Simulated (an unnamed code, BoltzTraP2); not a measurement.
## BeZnSe2 (invented, CuAu-ordered zincblende type): deformation potentials from strained cells

Wanted: volume and shear deformation potentials of BeZnSe2 (invented, CuAu-ordered zincblende type), with elastic constants from the same runs. The cell was relaxed beforehand at this level; its volume lies 1.7 % under that of the starting entry.

Method: DFT LDA, scalar-relativistic, plane waves, PAW, in the unnamed code.

## (1) The starting structure

The structure is tetragonal, space group P-4m2 (No. 115). The conventional cell has a = 3.752 Å, b = 3.752 Å, c = 5.369 Å, α = 90.00°, β = 90.00°, γ = 90.00°. Nearest to Be lie 4 Se at 2.23 Å. Zn has 4 Se at 2.39 Å nearest. Nearest to Se lie 2 Be at 2.23 Å and 2 Zn at 2.39 Å. Farther neighbours and most contacts between anions are not listed.

## (2) Tight relaxation

The runs that follow take small differences, which need a base closer to rest than an ordinary relaxation gives.

The input, input.yaml:

```yaml
crystal:
  lattice:
    - [3.7523519284, 0.0, 0.0]
    - [0.0, 3.7523519284, 0.0]
    - [0.0, 0.0, 5.3694330606]
  atoms:
    - { symbol: Be, position: [0.0, 0.0, 0.0] }
    - { symbol: Zn, position: [0.5, 0.5, 0.5] }
    - { symbol: Se, position: [0.0, 0.5, 0.2246311826] }
    - { symbol: Se, position: [0.5, 0.0, 0.7753688174] }
kpoints:
  mp_grid: { grid: [8, 8, 6] }
hamiltonian:
  xc: lda
scf:
  occupations: { method: fixed }
output:
  forces: true
  stress: true
  eigenvalues: true
relax:
  adjacent_minimum: "off"
  f_tol: 0.001
  max_steps: 60
  cell: { stress_tol: 0.01 }
```

On the command line:

```
> dft run input.yaml --threads 2 --pin off --max-ram 5120MiB --backend cpu --events-out ev --progress --plain --runs-dir out
```

Numbers of over 12 decimals in the logs are rounded to 6 here.

The log of the run:

```text
Engine: dft, x86_64-unknown-linux-gnu
Pseudopotentials: kind: paw
Pseudopotential: Be, paw, valence charge 2, recommended cutoff 420 eV (normal), Be.paw
Pseudopotential: Zn, paw, valence charge 12, recommended cutoff 420 eV (normal), Zn.paw
Pseudopotential: Se, paw, valence charge 16, recommended cutoff 420 eV (normal), Se.paw
Functional definition: SPW92
  exchange = slater_x
[...]
F+E_penalty+E_count = -14103.88959091 eV   max|allowed force component| = 9.785e-4 eV/Å   (the final SCF, on the basis selected at the relaxed cell)
  cell:  # Å, volume = 75.6094 Å³
    - [3.751712, 0.0, 0]
    - [0.0, 3.751712, 0]
    - [-1.4086903038399347e-19, 0, 5.371761]
  atoms:
    - { symbol: Be, position: [0, 0.0, 0] }
    - { symbol: Zn, position: [0.5, 0.5, 0.500000] }
    - { symbol: Se, position: [0, 0.5, 0.224687] }
    - { symbol: Se, position: [0.5, 0.0, 0.775313] }
[key lines of the parts left out:]
SCF converged after 9 iterations
Free energy (F): -14103.889591 eV
Fermi energy:    7.392469 eV
P = ⅓ Tr σ = 0.0005 GPa (0.005 kbar)
```

The job ended after 5.9 s (2 threads of AMD EPYC 9R45, shared host; peak memory 0.47 GiB).

Little changed from the start: no atom moved by 0.005 Å and no cell edge by 0.1 %.

Numbers from this step:

```yaml
free_energy: -14103.8896 eV
pressure: 5.29e-4 GPa
energy_per_atom: -3525.9724 eV
volume_per_atom: 18.90 Å³
vbm_k: 0, 0, 0
cbm_k: 0, 0, 0
gap_on_the_ground_state_mesh: 2.423 eV
direct_gap_on_the_ground_state_mesh: 2.423 eV
```

## (3) Curvature at the band edges

Central differences along 13 directions give the curvature at each extremum. Two step lengths are used, which the caption names.

The input, input.yaml:

```yaml
crystal:
  lattice:
    - [3.7517118527, 0.0, 0.0]
    - [0.0, 3.7517118527, 0.0]
    - [0.0, 0.0, 5.3717606506]
  atoms:
    - { symbol: Be, position: [0.0, 0.0, 0.0] }
    - { symbol: Zn, position: [0.5, 0.5, 0.5] }
    - { symbol: Se, position: [0.0, 0.5, 0.2246866824] }
    - { symbol: Se, position: [0.5, 0.0, 0.7753133176] }
kpoints:
  mp_grid: { grid: [8, 8, 6] }
hamiltonian:
  xc: lda
scf:
  occupations: { method: gaussian, width: 0.01 }
  n_extra_bands: 10
output:
  eigenvalues: true
  eigenstates:
    kpoints:
      - [0.0, 0.0, 0.0]
      - [0.004776828, 0.0, 0.0]
      - [0.0, 0.004776828, 0.0]
      - [0.0, 0.0, 0.006839538]
      - [0.003377727, 0.003377727, 0.0]
      - [0.003377727, -0.003377727, 0.0]
      - [0.003377727, 0.0, 0.004836284]
      - [0.003377727, 0.0, -0.004836284]
      [... 204 more points cut here ...]
checkpoint:
  read: start.run
  write: ck
  compress: false
  write_wavefunctions: false
  write_every: 100000
```

The log of the run:

```text
[...]
Crystal: 4 atoms, lattice volume = 75.609 Å³
Basis set: ecut = 420 eV, 1473 PW (Γ)
Bands: 33, of which v1, the nominal top of the filled ones, is band 23 counted from 1 (22 counted from 0)
Symmetry: 8 space group operations
[...]
k-points: 60 of 384 (time reversal used)
[...]
--- Band table (eV; the first three rows and the last of 60) ---
  k-point 0: bands = [... 19 lower, 4.5748, 7.0476, 7.3925, 7.3925, 9.8157, 9.9445, 11.1675, 12.6746, ... 6 higher]
  k-point 1: bands = [... 19 lower, 4.6885, 6.4626, 7.1397, 7.1397, 9.9100, 10.6117, 11.3176, 12.4909, ... 6 higher]
  k-point 2: bands = [... 19 lower, 4.9865, 5.4110, 6.6018, 6.6018, 10.2271, 11.5084, 11.7781, 12.1752, ... 6 higher]
  k-point 59: bands = [... 19 lower, 3.5616, 3.9912, 4.1122, 4.1122, 12.9637, 12.9637, 13.4071, 14.1540, ... 6 higher]
[key lines of the parts left out:]
SCF converged after 3 iterations
Free energy (F): -14103.889591 eV
Fermi energy:    8.604082 eV
```

It took 6.5 s on 2 threads; peak memory 0.57 GiB; 13 s of CPU time.

Numbers from this step:

```yaml
gap: 2.423 eV
least_direct_gap_at_the_extrema: 2.423 eV
```

Principal masses from central differences at 0.008 and 0.03 1/Å; none where several bands meet, where no mass tensor could be fitted or where the gap at the point is too small for a parabola. Band extrema:

| band | point | k1 | k2 | k3 | valleys in the zone | degeneracy | E - E_VBM (eV) | direct gap there (eV) | m1 (m_e) | m2 (m_e) | m3 (m_e) | DOS mass of one valley (m_e) | conductivity mass (m_e) | non-parabolicity (1/eV) |
| --- | --- | --- | --- | --- | --- | --- | --- | --- | --- | --- | --- | --- | --- | --- |
| conduction | Γ | 0 | 0 | 0 | 1 | 1 | 2.423 | 2.423 | - | - | - | - | - | - |
| conduction | M | -0.5 | -0.5 | 0 | 1 | 2 | 2.46 | 4.866 | - | - | - | - | - | - |
| conduction | R | 0 | -0.5 | -0.5 | 2 | 1 | 2.719 | 3.358 | 0.188 | 0.205 | 0.401 | 0.249 | 0.236 | - |
| valence | Γ | 0 | 0 | 0 | 1 | 2 | 0 | 2.423 | - | - | - | - | - | - |

The refined gap is 2.423 eV, within a few meV of the value on the ground-state mesh.

## (4) Strained cell: uniform, +0.5 %

Uniform scaling of the cell gives the volume potentials and the stiffness against it.

The cell differs from the one that the last finished run ended in (a 3.752 → 3.770 Å, b 3.752 → 3.770 Å, c 5.372 → 5.399 Å).

The input, input.yaml:

```yaml
crystal:
  lattice:
    - [3.7704704119, 0.0, 0.0]
    - [0.0, 3.7704704119, 0.0]
    - [0.0, 0.0, 5.3986194539]
  atoms:
    - { symbol: Be, position: [0.0, 0.0, 0.0] }
    - { symbol: Zn, position: [0.5, 0.5, 0.5] }
    - { symbol: Se, position: [0.0, 0.5, 0.2246866824] }
    - { symbol: Se, position: [0.5, 0.0, 0.7753133176] }
kpoints:
  mp_grid: { grid: [6, 6, 4] }
hamiltonian:
  xc: lda
scf:
  occupations: { method: gaussian, width: 0.01 }
  n_extra_bands: 8
output:
  forces: true
  stress: true
  eigenvalues: true
  eigenstates:
    kpoints:
      - [0.0, 0.0, 0.0]
      - [0.5, 0.5, 0.0]
      - [0.0, 0.5, 0.5]
      - [0.5, 0.0, 0.5]
      - [0.0, 0.0, 0.0]
  write_potential: true
  volumetric_format: npy
relax:
  adjacent_minimum: "off"
  f_tol: 0.002
  max_steps: 30
```

The log of the run:

```text
[...]
k-point 29: bands = [... 19 lower, 3.4363, 3.8436, 3.9755, 3.9755, 12.7446, 12.7446, 13.1192, 13.9026, ... 4 higher]
--- Relaxed structure (3 steps of the walk, 3 accepted, 0 SCFs on fresh bases) ---
  F+E_penalty+E_count = -14103.88192285 eV   max|allowed force component| = 1.174e-3 eV/Å
  atoms:
    - { symbol: Be, position: [0, 0.0, 0.0] }
    - { symbol: Zn, position: [0.5, 0.5, 0.5] }
    - { symbol: Se, position: [0, 0.5, 0.224935] }
    - { symbol: Se, position: [0.5, 0.0, 0.775065] }
[key lines of the parts left out:]
SCF converged after 3 iterations
Free energy (F): -14103.881923 eV
Fermi energy:    8.356614 eV
P = ⅓ Tr σ = -1.1140 GPa (-11.140 kbar)
```

Run time: 2.9 s. Hardware: 2 threads; peak memory 0.4 GiB; 5.5 s of CPU time.

Hardly anything moved in the relaxation; the energy changed by under 0.2 meV an atom.

A gap read on the k-mesh alone can miss the band edges.

From the run's Fermi level; bands 1 to 23 are filled. Levels at the listed points:

| k1 | k2 | k3 | band 21 (eV) | band 22 (eV) | band 23 (eV) | band 24 (eV) | band 25 (eV) | band 26 (eV) |
| --- | --- | --- | --- | --- | --- | --- | --- | --- |
| 0 | 0 | 0 | -1.505 | -1.175 | -1.175 | 1.175 | 1.401 | 2.604 |
| 0.5 | 0.5 | 0 | -3.761 | -3.761 | -3.528 | 1.319 | 1.319 | 1.594 |
| 0 | 0.5 | 0.5 | -2.366 | -2.22 | -1.799 | 1.507 | 2.305 | 4.251 |
| 0.5 | 0 | 0.5 | -2.366 | -2.22 | -1.799 | 1.507 | 2.305 | 4.251 |
| 0 | 0 | 0 | -1.505 | -1.175 | -1.175 | 1.175 | 1.401 | 2.604 |

The pressure is -1.11 GPa.

## (5) Strained cell: uniform, -0.5 %

The opposite sign, so that central differences cancel the even orders.

The cell differs from the one that the last finished run ended in (a 3.770 → 3.733 Å, b 3.770 → 3.733 Å, c 5.399 → 5.345 Å).

Edit input.yaml of step 4 so:

```diff
@@ -2,5 +2,5 @@
   lattice:
-    - [3.7704704119, 0.0, 0.0]
-    - [0.0, 3.7704704119, 0.0]
-    - [0.0, 0.0, 5.3986194539]
+    - [3.7329532934, 0.0, 0.0]
+    - [0.0, 3.7329532934, 0.0]
+    - [0.0, 0.0, 5.3449018474]
   atoms:
```

The log of the run:

```text
[...]
Crystal: 4 atoms, lattice volume = 74.481 Å³
Basis set: ecut = 420 eV, 1449 PW (Γ)
Bands: 31, of which v1, the nominal top of the filled ones, is band 23 counted from 1 (22 counted from 0)
Symmetry: 8 space group operations
[...]
k-points: 30 of 144 (time reversal used)
[...]
k-point 29: bands = [... 19 lower, 3.6902, 4.1438, 4.2526, 4.2526, 13.1882, 13.1882, 13.6993, 14.4103, ... 4 higher]
--- Relaxed structure (3 steps of the walk, 3 accepted, 0 SCFs on fresh bases) ---
  F+E_penalty+E_count = -14103.88166524 eV   max|allowed force component| = 8.033e-5 eV/Å
  atoms:
    - { symbol: Be, position: [0, 0.0, 0] }
    - { symbol: Zn, position: [0.5, 0.5, 0.500000] }
    - { symbol: Se, position: [0, 0.5, 0.224349] }
    - { symbol: Se, position: [0.5, 0.0, 0.775651] }
[key lines of the parts left out:]
SCF converged after 3 iterations
Free energy (F): -14103.881665 eV
Fermi energy:    8.821944 eV
P = ⅓ Tr σ = 1.2110 GPa (12.110 kbar)
```

Elapsed: 2.8 s, on 2 threads; peak memory 0.42 GiB; 5.4 s of CPU time.

No atom moved by 0.005 Å in the relaxation.

From the run's Fermi level; bands 1 to 23 are filled. Levels at the listed points:

| k1 | k2 | k3 | band 21 (eV) | band 22 (eV) | band 23 (eV) | band 24 (eV) | band 25 (eV) | band 26 (eV) |
| --- | --- | --- | --- | --- | --- | --- | --- | --- |
| 0 | 0 | 0 | -1.574 | -1.212 | -1.212 | 1.283 | 1.315 | 2.557 |
| 0.5 | 0.5 | 0 | -3.909 | -3.909 | -3.671 | 1.212 | 1.212 | 1.526 |
| 0 | 0.5 | 0.5 | -2.456 | -2.305 | -1.866 | 1.542 | 2.333 | 4.19 |
| 0.5 | 0 | 0.5 | -2.456 | -2.305 | -1.866 | 1.542 | 2.333 | 4.19 |
| 0 | 0 | 0 | -1.574 | -1.212 | -1.212 | 1.283 | 1.315 | 2.557 |

The pressure is 1.21 GPa.

## (6) Strained cell: along x, +0.5 %

A stretch along x gives the potentials and stresses for that axis.

The cell differs from the one that the last finished run ended in (a 3.733 → 3.770 Å, b 3.733 → 3.752 Å, c 5.345 → 5.372 Å).

Edit input.yaml of step 5 so:

```diff
@@ -2,5 +2,5 @@
   lattice:
-    - [3.7329532934, 0.0, 0.0]
-    - [0.0, 3.7329532934, 0.0]
-    - [0.0, 0.0, 5.3449018474]
+    - [3.7704704119, 0.0, 0.0]
+    - [0.0, 3.7517118527, 0.0]
+    - [0.0, 0.0, 5.3717606506]
   atoms:
```

The log of the run:

```text
[...]
Crystal: 4 atoms, lattice volume = 75.987 Å³
Basis set: ecut = 420 eV, 1473 PW (Γ)
Bands: 31, of which v1, the nominal top of the filled ones, is band 23 counted from 1 (22 counted from 0)
Symmetry: 4 space group operations
[...]
k-points: 48 of 144 (time reversal used)
[...]
--- Relaxed structure (3 steps of the walk, 3 accepted, 0 SCFs on fresh bases) ---
  F+E_penalty+E_count = -14103.88516296 eV   max|allowed force component| = 1.977e-3 eV/Å
  atoms:
    - { symbol: Be, position: [0, 0, -0.000236365] }
    - { symbol: Zn, position: [0.5, 0.500000, 0.499491] }
    - { symbol: Se, position: [0, 0.500000, 0.225078] }
    - { symbol: Se, position: [0.5, 0, 0.775667] }
[key lines of the parts left out:]
SCF converged after 5 iterations
Free energy (F): -14103.885163 eV
Fermi energy:    8.529022 eV
P = ⅓ Tr σ = -0.3709 GPa (-3.709 kbar)
```

It took 4.7 s on 2 threads; peak memory 0.45 GiB; 9 s of CPU time.

Hardly anything moved in the relaxation; the energy changed by under 0.2 meV an atom.

From the run's Fermi level; bands 1 to 23 are filled. Levels at the listed points:

| k1 | k2 | k3 | band 21 (eV) | band 22 (eV) | band 23 (eV) | band 24 (eV) | band 25 (eV) | band 26 (eV) |
| --- | --- | --- | --- | --- | --- | --- | --- | --- |
| 0 | 0 | 0 | -1.542 | -1.229 | -1.191 | 1.191 | 1.346 | 2.555 |
| 0.5 | 0.5 | 0 | -3.834 | -3.819 | -3.586 | 1.263 | 1.276 | 1.562 |
| 0 | 0.5 | 0.5 | -2.408 | -2.262 | -1.873 | 1.489 | 2.272 | 4.222 |
| 0.5 | 0 | 0.5 | -2.405 | -2.252 | -1.825 | 1.52 | 2.311 | 4.23 |
| 0 | 0 | 0 | -1.542 | -1.229 | -1.191 | 1.191 | 1.346 | 2.555 |

## (7) Strained cell: along x, -0.5 %

The opposite sign, so that central differences cancel the even orders.

The cell differs from the one that the last finished run ended in (a 3.770 → 3.733 Å).

Edit input.yaml of step 6 so:

```diff
@@ -2,3 +2,3 @@
   lattice:
-    - [3.7704704119, 0.0, 0.0]
+    - [3.7329532934, 0.0, 0.0]
     - [0.0, 3.7517118527, 0.0]
```

The log of the run:

```text
[...]
Crystal: 4 atoms, lattice volume = 75.231 Å³
Basis set: ecut = 420 eV, 1465 PW (Γ)
Bands: 31, of which v1, the nominal top of the filled ones, is band 23 counted from 1 (22 counted from 0)
Symmetry: 4 space group operations
[...]
k-points: 48 of 144 (time reversal used)
[...]
--- Relaxed structure (5 steps of the walk, 4 accepted, 0 SCFs on fresh bases) ---
  F+E_penalty+E_count = -14103.88500021 eV   max|allowed force component| = 9.023e-5 eV/Å
  atoms:
    - { symbol: Be, position: [0, 0.0, 0.000270945] }
    - { symbol: Zn, position: [0.500000, 0.500000, 0.500497] }
    - { symbol: Se, position: [-1.1912973190295267e-19, 0.500000, 0.224190] }
    - { symbol: Se, position: [0.500000, 0.0, 0.775042] }
[key lines of the parts left out:]
SCF converged after 5 iterations
Free energy (F): -14103.885000 eV
Fermi energy:    8.695422 eV
P = ⅓ Tr σ = 0.3985 GPa (3.985 kbar)
```

Elapsed: 6.8 s, on 2 threads; peak memory 0.46 GiB; 13 s of CPU time.

Hardly anything moved in the relaxation; the energy changed by under 0.2 meV an atom.

From the run's Fermi level; bands 1 to 23 are filled. Levels at the listed points:

| k1 | k2 | k3 | band 21 (eV) | band 22 (eV) | band 23 (eV) | band 24 (eV) | band 25 (eV) | band 26 (eV) |
| --- | --- | --- | --- | --- | --- | --- | --- | --- |
| 0 | 0 | 0 | -1.587 | -1.246 | -1.207 | 1.215 | 1.319 | 2.559 |
| 0.5 | 0.5 | 0 | -3.9 | -3.885 | -3.661 | 1.207 | 1.218 | 1.51 |
| 0 | 0.5 | 0.5 | -2.463 | -2.313 | -1.841 | 1.509 | 2.317 | 4.172 |
| 0.5 | 0 | 0.5 | -2.466 | -2.322 | -1.889 | 1.479 | 2.278 | 4.161 |
| 0 | 0 | 0 | -1.587 | -1.246 | -1.207 | 1.215 | 1.319 | 2.559 |

## (8) Strained cell: along z, +0.5 %

A stretch along z gives the potentials and stresses for that axis.

The cell differs from the one that the last finished run ended in (a 3.733 → 3.752 Å, c 5.372 → 5.399 Å).

Edit input.yaml of step 7 so:

```diff
@@ -2,5 +2,5 @@
   lattice:
-    - [3.7329532934, 0.0, 0.0]
+    - [3.7517118527, 0.0, 0.0]
     - [0.0, 3.7517118527, 0.0]
-    - [0.0, 0.0, 5.3717606506]
+    - [0.0, 0.0, 5.3986194539]
   atoms:
```

The log of the run:

```text
[...]
Crystal: 4 atoms, lattice volume = 75.987 Å³
Basis set: ecut = 420 eV, 1475 PW (Γ)
Bands: 31, of which v1, the nominal top of the filled ones, is band 23 counted from 1 (22 counted from 0)
Symmetry: 8 space group operations
[...]
k-points: 30 of 144 (time reversal used)
[...]
--- Relaxed structure (2 steps of the walk, 2 accepted, 0 SCFs on fresh bases) ---
  F+E_penalty+E_count = -14103.88516178 eV   max|allowed force component| = 5.245e-4 eV/Å
  atoms:
    - { symbol: Be, position: [0, 0.0, 0.0] }
    - { symbol: Zn, position: [0.500000, 0.500000, 0.500000] }
    - { symbol: Se, position: [0, 0.500000, 0.224785] }
    - { symbol: Se, position: [0.500000, 0.0, 0.775215] }
[key lines of the parts left out:]
SCF converged after 4 iterations
Free energy (F): -14103.885162 eV
Fermi energy:    8.524894 eV
P = ⅓ Tr σ = -0.3797 GPa (-3.797 kbar)
```

It took 2.1 s on 2 threads; peak memory 0.43 GiB.

From the run's Fermi level; bands 1 to 23 are filled. Levels at the listed points:

| k1 | k2 | k3 | band 21 (eV) | band 22 (eV) | band 23 (eV) | band 24 (eV) | band 25 (eV) | band 26 (eV) |
| --- | --- | --- | --- | --- | --- | --- | --- | --- |
| 0 | 0 | 0 | -1.554 | -1.195 | -1.195 | 1.195 | 1.371 | 2.605 |
| 0.5 | 0.5 | 0 | -3.831 | -3.831 | -3.605 | 1.259 | 1.259 | 1.539 |
| 0 | 0.5 | 0.5 | -2.427 | -2.285 | -1.819 | 1.492 | 2.307 | 4.189 |
| 0.5 | 0 | 0.5 | -2.427 | -2.285 | -1.819 | 1.492 | 2.307 | 4.189 |
| 0 | 0 | 0 | -1.554 | -1.195 | -1.195 | 1.195 | 1.371 | 2.605 |

(Continued in part 2 of 2.)

[Launcher and loader lines and one remark on files are left out of these logs.]

[Logs are printed without paths, hosts, clocks, repeated set-up lines and the standing remarks that a program may print on its own settings, such as how far it seeks lower states.]

[Hosts, paths, dates, database ids (printed as entryN), source tags and the programs' standing remarks are cut or masked in the printed files.]
